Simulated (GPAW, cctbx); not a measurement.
# By hand: from a DFT structure factor to an extinction distance in TiAl

TiAl, P4/mmm (no. 123), a = 2.8320 Å, b = 2.8320 Å, c = 4.0700 Å, α = 90.00°, β = 90.00°, γ = 90.00°.

```
atom  mult.    x    y    z
 Ti1      1    0    0    0
 Al1      1  1/2  1/2  1/2
```

The cell is fixed at the measured lattice constants.

A DFT run (GPAW, PBE, 700 eV, 14×14×10 k-points (along the axes of the calculation cell), Fermi–Dirac width 0.05 eV) gives the static X-ray structure factor of 001 as 8.008 e for the conventional cell; superposed free atoms give 7.895 e. **Problem.** Find the Fourier component V of the crystal potential and the two-beam extinction distance at 200 kV in both cases, then the holographic phase shift per nanometre.

## Step 1: Geometry

The cell volume is Ω = 32.64 Å³ and d(001) = 4.0700 Å, so g = 1/d = 0.2457 Å⁻¹.

## Step 2: The nuclei

Electrons feel nuclei as well as electrons, so the nuclear charges are summed with the same phases.

Phase sums Σ exp(2πi h·x), turned so that the total is real and positive: Ti +1.000, Al -1.000. Then F_Z = 22 × (+1.000) + 13 × (-1.000) = 9.00 e. The electron term has the same sign for this reflection.

## Step 3: Mott–Bethe

Poisson's equation, term by term, gives V = (e/4πε₀)(F_Z − F)/(πΩg²), with e/4πε₀ = 14.3996 V Å.

The prefactor is 14.3996 × 4.0700²/(π × 32.64) = 2.32605 V per electron. Free atoms: (9.00 − 7.895) × 2.32605 = 2.570 V. Crystal: (9.00 − 8.008) × 2.32605 = 2.307 V. F changes by +1.43 % and V by -10.2 %: the same 0.11 e is measured against F_Z − F = 1.1 e in place of F = 7.9 e.

## Step 4: Extinction distance

In the two-beam case ξ = 1/(λU) with U = 2γm₀eV/h², that is ξ = 150.41 V Å²/(γλV).

At 200 kV, λ = 0.02508 Å and γ = 1.3914. Free atoms: ξ = 1677 Å. Crystal: ξ = 1868 Å. The thickness fringes go as sin²(πt/ξ), so the two patterns slip by a quarter of a period when t|1/ξ₁ − 1/ξ₀| = 1/4, at t ≈ 410 nm. Thermal motion, absorption and many-beam coupling, left out here, change a real pattern.

## Step 5: Phase shift

A slab run (normal [001], unrelaxed) gives a mean inner potential of 16.66 V; free atoms give 20.81 V. The phase shift is φ = C_E V₀ t, with C_E = (2π/λE)(E + m₀c²)/(E + 2m₀c²).

C_E = 7.288 × 10⁻³ rad/(V nm). The shift is 0.1214 rad/nm in the crystal and 0.1517 rad/nm for free atoms. A sample 50 nm thick gives φ = 6.07 rad; read with the free-atom value it would seem 40.0 nm thick.

## Step 6: Answer

V(001) is 2.31 V against 2.57 V, and ξ is 1868 against 1677 Å. The phase shift is 0.121 rad/nm, and free atoms would misjudge a thickness by -20 %. Limits: static atoms, two beams.

What the underlying runs cost (TiAl), on shared hosts:

| program | run | level | atoms | k-mesh | cutoff | hardware | wall time |
| --- | --- | --- | --- | --- | --- | --- | --- |
| GPAW | SCF and density | PBE | 2 | 14×14×10 | 700 eV | 4 MPI ranks of Arm Neoverse V2 | 15 s |
| cctbx | structure factors | – | – | – | – | 1 thread of Arm Neoverse V2 | 0.23 s |
| GPAW | slab of the crystal | PBE | – | 8×8×1 | 500 eV | 4 MPI ranks of Arm Neoverse V2 | 26 s |

Each time is that of one step. Some steps read the files of earlier runs, which need not all be listed here.

[Outputs are excerpts: Python notices, other lines and further rows are left out; steps that failed or that the build refused (PBEsol, TPSS) are not shown.]

[Logs are printed without paths, hosts, clocks, repeated set-up lines and the standing remarks that a program may print on its own settings, such as how far it seeks lower states.]
